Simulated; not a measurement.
## From PBEsol to G0W0: BiAs (buckled honeycomb monolayer)

Aim: the quasiparticle gap of BiAs (buckled honeycomb monolayer), starting from PBEsol.

Calculated with an electronic-structure code; PBEsol, then G0W0 on it, plane waves, PAW.

This is a report of a sequence of runs, with most program output left out.

In doubt: masses and optical values from hybrid runs of this build are listed as unsure (in some of the runs), which bears on the screening that GW takes from such a start.

### 1. The starting structure

The cell holds 2 atoms: 1 As and 1 Bi. Its edges and angles: a = 3.847 Å, b = 3.847 Å, c = 30.100 Å, α = 90.0°, β = 90.0°, γ = 120.0°. Vacuum lies along c.

The start is a generated structure, not a measured one. Spin-orbit coupling is left out unless a step names it. The Coulomb interaction is cut off across the vacuum.

The logs state that the PAW files were generated under PBE.

### 2. Relaxing the structure

The structure is relaxed first.

This step: DFT, PBEsol, plane waves, PAW; PAW set soft_1.

File input.yaml:

```yaml
crystal:
  lattice:
    - [3.847154442, 0.0, 0.0]
    - [-1.923577221, 3.3317334791, 0.0]
    - [0.0, 0.0, 30.1]
  atoms:
    - { symbol: As, position: [0.3333333333, 0.6666666667, 0.4757597097] }
    - { symbol: Bi, position: [0.6666666667, 0.3333333333, 0.5242402903] }
  periodic: [true, true, false]
kpoints:
  mp_grid: { grid: [6, 6, 1] }
hamiltonian:
  xc: pbesol
  pseudopotentials: { kind: paw, paw: { folder: soft_1 }, xc_functional: pbe }
scf:
  occupations: { method: fermi_dirac, width: 0.02 }
relax:
  f_tol: 0.01
  max_steps: 100
  cell: {}
```

Command:

```bash
> dft run input.yaml --threads 4 --pin off --max-ram 17510MiB --backend cpu --events-out ev --progress --plain --runs-dir out
```

It took 6.5 s on 4 threads of Intel Xeon 6975P-C (Granite Rapids), shared host; peak memory 0.66 GiB; 21 s of CPU time.

Step by step:

```
step  energy less that of the first step (eV)  largest force component (eV/Å)  volume (Å³)
   1                                   0.0000                          1.3000       385.81
   2                                   0.2756                          2.2144       389.86
   3                                  -0.0857                          0.3054       396.34
   4                                  -0.0923                          0.0440       399.72
   5                                  -0.0929                          0.0103       402.04
   6                                  -0.0929                          0.0044       402.70
  7*                                  -0.0932                          0.0043       402.70
```

Relaxation steps marked * repeat the geometry before them on a plane-wave basis chosen anew for their cell, so energy and pressure can jump there. Relaxation step 2 was tried and not accepted.

Forces are held to the 6 operations that the run works with; a distortion that breaks them can't arise in this run.

```
cell as run  before  after  change
      a (Å)   3.847  3.930  +2.2 %
      b (Å)   3.847  3.930  +2.2 %
```

The atoms that moved most (Å, along periodic axes as changes of fractional coordinates times the final cell, across vacuum about the mean position):

```
atom     dx     dy      dz  length
 As1  0.000  0.000  -0.043   0.043
 Bi2  0.000  0.000   0.043   0.043
```

Final coordinates:

```
As Bi
1.0
     3.93043    0.00000    0.00000
    -1.96522    3.40385    0.00000
     0.00000    0.00000   30.10000
As Bi
1 1
Direct
  0.33333 0.66667 0.47434
  0.66667 0.33333 0.52566
```

### 3. Bands along the symmetry lines

Levels along a band path and on the mesh show where this functional puts the band edges.

The cell differs from the one that the last finished run ended in (c 30.100 → 26.300 Å).

File input.yaml:

```yaml
crystal:
  lattice:
    - [3.9304314177, 0.0, 0.0]
    - [-1.9652157088, 3.4038534556, 0.0]
    - [0.0, 0.0, 26.3]
  atoms:
    - { symbol: As, position: [0.3333333333, 0.6666666667, 0.4706278333] }
    - { symbol: Bi, position: [0.6666666667, 0.3333333333, 0.5293721667] }
  periodic: [true, true, false]
kpoints:
  mp_grid: { grid: [6, 6, 1] }
  band_path:
    path:
      - [0, 0, 0]
      - [0.5, 0, 0]
      - [0.3333333333333, 0.3333333333333, 0]
      - [0, 0, 0]
    npoints: 10
hamiltonian:
  xc: pbesol
  pseudopotentials: { kind: paw, paw: { folder: soft_1 }, xc_functional: pbe }
scf:
  occupations: { method: fermi_dirac, width: 0.02 }
  n_extra_bands: 4
output:
  eigenvalues: true
  forces: true
  stress: true
  write_density: true
  write_potential: true
  elf: true
  volumetric_format: npy
```

Elapsed: 2.1 s, on 4 threads; peak memory 0.63 GiB.

Numbers from this step:

```yaml
filled_bands: 15
gap: 1.118 eV
valence_top_at: Γ
conduction_bottom_at: Γ
least_direct_gap: 1.118 eV
cell_height: 26.3 Å
thickness_between_outer_atoms: 1.545 Å
ionisation_potential_top_face: 4.297 eV
electron_affinity_top_face: 3.179 eV
```

Over mesh and path the gap is 1.118 eV, direct, at k = Γ.

Electronic bands along the path, in eV, zero at the top of the highest nominally filled band:

```
  point  band 12  band 13  band 14  band 15  band 16  band 17  band 18  band 19
      Γ    -7.77    -0.72     0.00     0.00     1.12     3.30     3.30     4.01
halfway    -8.01    -2.81    -0.97    -0.67     1.29     3.46     3.93     4.82
      M    -9.24    -3.37    -1.68    -1.62     1.61     2.70     3.96     5.51
halfway    -9.38    -3.46    -2.27    -1.68     2.10     3.17     3.45     5.98
      K    -9.82    -3.79    -2.10    -1.96     1.60     3.44     4.06     6.98
halfway    -8.15    -2.82    -1.98    -0.64     2.12     3.04     3.80     5.08
      Γ    -7.77    -0.72     0.00     0.00     1.12     3.30     3.30     4.01
```

Valence density in the ca plane at fractional y = 0.333, with atoms of Bi within 0.2 Å of it. It is the smooth field of the valence electrons, not physical close to the nuclei.

Ten steps, logarithmic in the rise over the least value, from '0' (0.0 e/Å³) to '9' (7.5 e/Å³), each cell a mean:
```
00000000000000000011233454321000000000000000
00000000000000000001235787532000000000000000
00000000000000000001236999742100000000000000
00000000000000000001236999742100000000000000
00000000000000000001235788642100000000000000
00000000000000000011233455321000000000000000
00000000000000000112233332210000000000000000
00000000000000000122332221100000000000000000
00000000000000000123332211100000000000000000
00000000000000000112233222110000000000000000
```
Columns run along c (16.0 Å, from fractional 0.20 to 0.80 of the cell), rows up along a (3.9 Å). Atoms in or near the plane, at fractional coordinates: Bi at (0.53, 0.67).

ELF in the ca plane at fractional y = 0.333, with atoms of Bi within 0.2 Å of it. It is the smooth field of the valence electrons, not physical close to the nuclei.

Ten even steps from '0' (0.00) to '9' (0.72), each cell a mean:
```
00000000000000001245665556788642000000000000
00000000000000000012444434689974200000000000
00000000000000000001344211579985310000000000
00000000000000000001344221479986310000000000
00000000000000000012444434689974200000000000
00000000000000001235565556788742100000000000
00000000000000024677776555554210000000000000
00000000000000136898876532110000000000000000
00000000000000146898876432110000000000000000
00000000000000124678776544543210000000000000
```
Columns run along c (16.0 Å, from fractional 0.20 to 0.80 of the cell), rows up along a (3.9 Å). Atoms in or near the plane, at fractional coordinates: Bi at (0.53, 0.67).

### 4. G0W0 on the 6×6×1 mesh

G0W0 replaces the xc potential by a self-energy built once from the orbitals of the start. Levels are corrected in the window of bands that the input names, at points of the mesh.

This step: G0W0 on PBEsol, plane waves, PAW; PAW set soft_1.

input.yaml, the sections that differ from step 3:

```yaml
kpoints:
  mp_grid: { grid: [6, 6, 1] }
scf:
  occupations: { method: fixed }
  convergence: { dr2_threshold: 1.0e-10 }
gw:
  n_empty_bands: 682
  ecut_chi: 90.0
  qp_bands: [v2, c2]
  qp_kpoints: band_edges
  screening: { model: contour_deformation }
# crystal, hamiltonian: as in step 3
# output: removed
```

Elapsed: 3.6 min, on 4 threads; peak memory 8.3 GiB.

Numbers from this step:

* bands summed: 697
* plane waves in the screening matrix: 611
* q-points in the mesh: 36
* G0W0 gap over the corrected points: 1.830 eV
* k of the valence top: 0, 0, 0
* k of the conduction bottom: 0, 0, 0
* starting gap on the mesh: 1.118 eV
* Z at the valence top: 0.6884
* Z at the conduction bottom: 0.7116
* least direct G0W0 gap over the corrected points: 1.830 eV

Over 6 of 7 irreducible mesh points the G0W0 gap is 1.830 eV, direct, at k = Γ. The PBEsol gap of this run on the mesh is 1.118 eV. The two states that bound the G0W0 gap lie that far apart at the start, so the correction of the gap is 1.830 − 1.118 = +0.712 eV.

Labels follow the order of the start: v1 is the top filled band, c1 the lowest empty one; levels that stay degenerate share a row, the window can cut a multiplet, doubted levels are not marked in this list, bands outside the window were not corrected, and the list may be a part of the corrected levels. Levels before and after the correction, in eV, zero at the valence-band top of each column:

```
           conduction bottom  valence top
Kohn-Sham               1.12         0.00
     G0W0               1.83         0.00
```

```
             level  occupation  energy (eV)
Kohn-Sham  Γ v2-v1           2        0.000
Kohn-Sham     Γ c1           0        1.118
Kohn-Sham     Γ c2           0        3.302
     G0W0  Γ v2-v1           2        0.000
     G0W0     Γ c1           0        1.830
     G0W0     Γ c2           0        4.055
```

The parts of the quasiparticle energy for the two states that bound the G0W0 gap, in eV on the run's own scale (QP = start + Σx + Σc − Vxc, with Σc at the quasiparticle energy):

```
             edge  k  band   start       Σx      Σc      Vxc      Z      QP
      valence top  Γ    14  −4.769  −15.606   0.673  −14.566  0.688  −5.136
conduction bottom  Γ    16  −3.651   −9.103  −3.094  −12.542  0.712  −3.306
```

### 5. Spin-orbit coupling

This run has two-component orbitals with spin-orbit coupling.

This step: DFT, PBEsol with spin-orbit coupling, plane waves, PAW; PAW set soft_1.

File input.yaml:

```yaml
crystal:
  lattice:
    - [3.9304314177, 0.0, 0.0]
    - [-1.9652157088, 3.4038534556, 0.0]
    - [0.0, 0.0, 26.3]
  atoms:
    - { symbol: As, position: [0.3333333333, 0.6666666667, 0.4706278333] }
    - { symbol: Bi, position: [0.6666666667, 0.3333333333, 0.5293721667] }
  periodic: [true, true, false]
kpoints:
  mp_grid: { grid: [6, 6, 1] }
  band_path:
    path:
      - [0, 0, 0]
      - [0.5, 0, 0]
      - [0.3333333333333, 0.3333333333333, 0]
      - [0, 0, 0]
    npoints: 10
hamiltonian:
  xc: pbesol
  pseudopotentials: { kind: paw_fr, paw: { folder: soft_1 }, xc_functional: pbe }
scf:
  occupations: { method: fermi_dirac, width: 0.02 }
  n_extra_bands: 8
magnetization:
  noncollinear: true
  spin_orbit: true
output:
  eigenvalues: true
  forces: true
  stress: true
  write_density: true
  write_potential: true
  elf: true
  volumetric_format: npy
```

The job ended after 10 s (4 threads; peak memory 1.4 GiB).

This step gave:

| Item | Value |
| --- | --- |
| filled bands | 30 |
| gap | 0.7480 eV |
| valence top at | Γ |
| conduction bottom at | k = (0.300, 0.000, 0.000) |
| least direct gap | 0.7584 eV |
| cell height | 26.3 Å |
| thickness between outer atoms | 1.545 Å |
| ionisation potential (top face) | 3.983 eV |
| electron affinity (top face) | 3.235 eV |

Over mesh and path the gap is 0.748 eV, from k = Γ to k = (0.300, 0.000, 0.000). The least direct gap found is 0.758 eV, at k = Γ. On the 6×6×1 mesh alone the same run gives 0.758 eV, so that mesh misses an edge of PBEsol+SOC: 0.758 − 0.748 = +0.010 eV. PBEsol+SOC against PBEsol: 0.748 − 1.118 = −0.370 eV. Mesh, set of files and cutoff are the same, but the conduction bottom lies at another k point, so this need not be the shift of one pair of states.

### 6. The runs together

Each gap is the least one over the points named; times are wall times on shared hosts, not benchmarks. A G0W0 time includes the run's own self-consistent start. Rows marked * are further runs, not shown as steps, whose inputs differ from the G0W0 step on the same start in the columns given; solver thresholds can differ too.

```
       level   mesh       files, cutoff  bands summed, screening                          points  gap (eV)  valence top      conduction bottom  least direct gap (eV)     time
      PBEsol  6×6×1  soft_1 PAW, 420 eV                        -                   mesh and path     1.118            Γ                      Γ                  1.118    2.1 s
  PBEsol+SOC  6×6×1  soft_1 PAW, 420 eV                        -                   mesh and path     0.748            Γ  (0.300, 0.000, 0.000)                  0.758     10 s
G0W0@PBEsol*  6×6×1  soft_1 PAW, 420 eV               127, 27 eV  6 of 7 irreducible mesh points     1.569            Γ  (0.000, 0.333, 0.000)                  1.604     11 s
G0W0@PBEsol*  6×6×1  soft_1 PAW, 420 eV               332, 54 eV  6 of 7 irreducible mesh points     1.739            Γ  (0.000, 0.333, 0.000)                  1.755     46 s
 G0W0@PBEsol  6×6×1  soft_1 PAW, 420 eV               697, 90 eV  6 of 7 irreducible mesh points     1.830            Γ                      Γ                  1.830  3.6 min
G0W0@PBEsol*  6×6×1  soft_1 PAW, 420 eV             1268, 135 eV  6 of 7 irreducible mesh points     1.835            Γ                      Γ                  1.835   16 min
G0W0@PBEsol*  3×3×1  soft_1 PAW, 420 eV               332, 54 eV  2 of 3 irreducible mesh points     1.333            Γ  (0.000, 0.333, 0.000)                  1.369     12 s
```

### 7. What came out

```
PBEsol gap over mesh and path                       : 1.118 eV, direct, at k = Γ
G0W0@PBEsol gap over 6 of 7 irreducible mesh points : 1.830 eV, direct, at k = Γ
PBEsol+SOC gap over mesh and path                   : 0.748 eV
GW settings                                         : 6×6×1 mesh, 682 empty bands, screening to 90 eV, PAW set soft_1 files
known limits                                        : finite bands, screening cutoff and k mesh; no spin-orbit coupling in G0W0; screening cutoff under 40 eV in some runs; crude mesh
```

In words: Over 6 of 7 irreducible mesh points the G0W0 gap is 1.830 eV, direct, at k = Γ. The PBEsol gap of this run on the mesh is 1.118 eV. The two states that bound the G0W0 gap lie that far apart at the start, so the correction of the gap is 1.830 − 1.118 = +0.712 eV. The valence state moves by −5.136 − (−4.769) = −0.367 eV and the conduction state by −3.306 − (−3.651) = +0.345 eV, on the run's own scale; how far single levels stand from their limit in bands is not shown. Both edges that PBEsol shows over mesh and path lie at k points where levels were corrected. Levels at other points were not corrected, so a lower G0W0 gap elsewhere in the zone is not ruled out. From 127 bands and 27 eV to 1268 bands and 135 eV the gap moves by 1.835 − 1.569 = +0.266 eV (rung by rung 1.569, 1.739, 1.830, 1.835 eV); bands and screening cutoff rise together, so their parts are not told apart. The states that bound the gap change along the series, so no limit is drawn and it is not known. With the 3×3×1 mesh in place of the 6×6×1 mesh and all else as in the G0W0@PBEsol row with 332 bands, the gap differs by 1.333 − 1.739 = −0.406 eV, and that of the start by 1.050 − 1.118 = −0.068 eV. G0W0 on other starts in this series, not shown as steps and not all at these settings: 2.167 eV on HSE06 (6×6×1, soft_1 PAW, 332 bands, 54 eV). PBEsol+SOC against PBEsol: 0.748 − 1.118 = −0.370 eV. Mesh, set of files and cutoff are the same, but the conduction bottom lies at another k point, so this need not be the shift of one pair of states. What spin-orbit coupling does to the G0W0 levels was not computed, so no sum with the G0W0 gap is formed. The G0W0 runs are scalar-relativistic. G0W0 is shown with one set of atomic data (soft_1 PAW), so the error from the files is not known here. A screening cutoff under 40 eV is crude: G0W0@PBEsol with 127 bands at 27 eV. The 3×3×1 mesh is crude for this cell: the images of its supercell lie only 12 Å apart.

[Paths, hosts, dates, memory and timing lines, banners, echoed tables and standing remarks are left out of the program output.]

[Logs are printed without paths, hosts, clocks, repeated set-up lines and the standing remarks that a program may print on its own settings, such as how far it seeks lower states.]

[Runs of the session that timed out or met a known fault of the program may be left out.]

[Cells called generated may have been cut or substituted from an entry of the Crystallography Open Database or the Materials Project.]

[Hosts, paths, dates, database ids (printed as entryN), source tags and the programs' standing remarks are cut or masked in the printed files.]
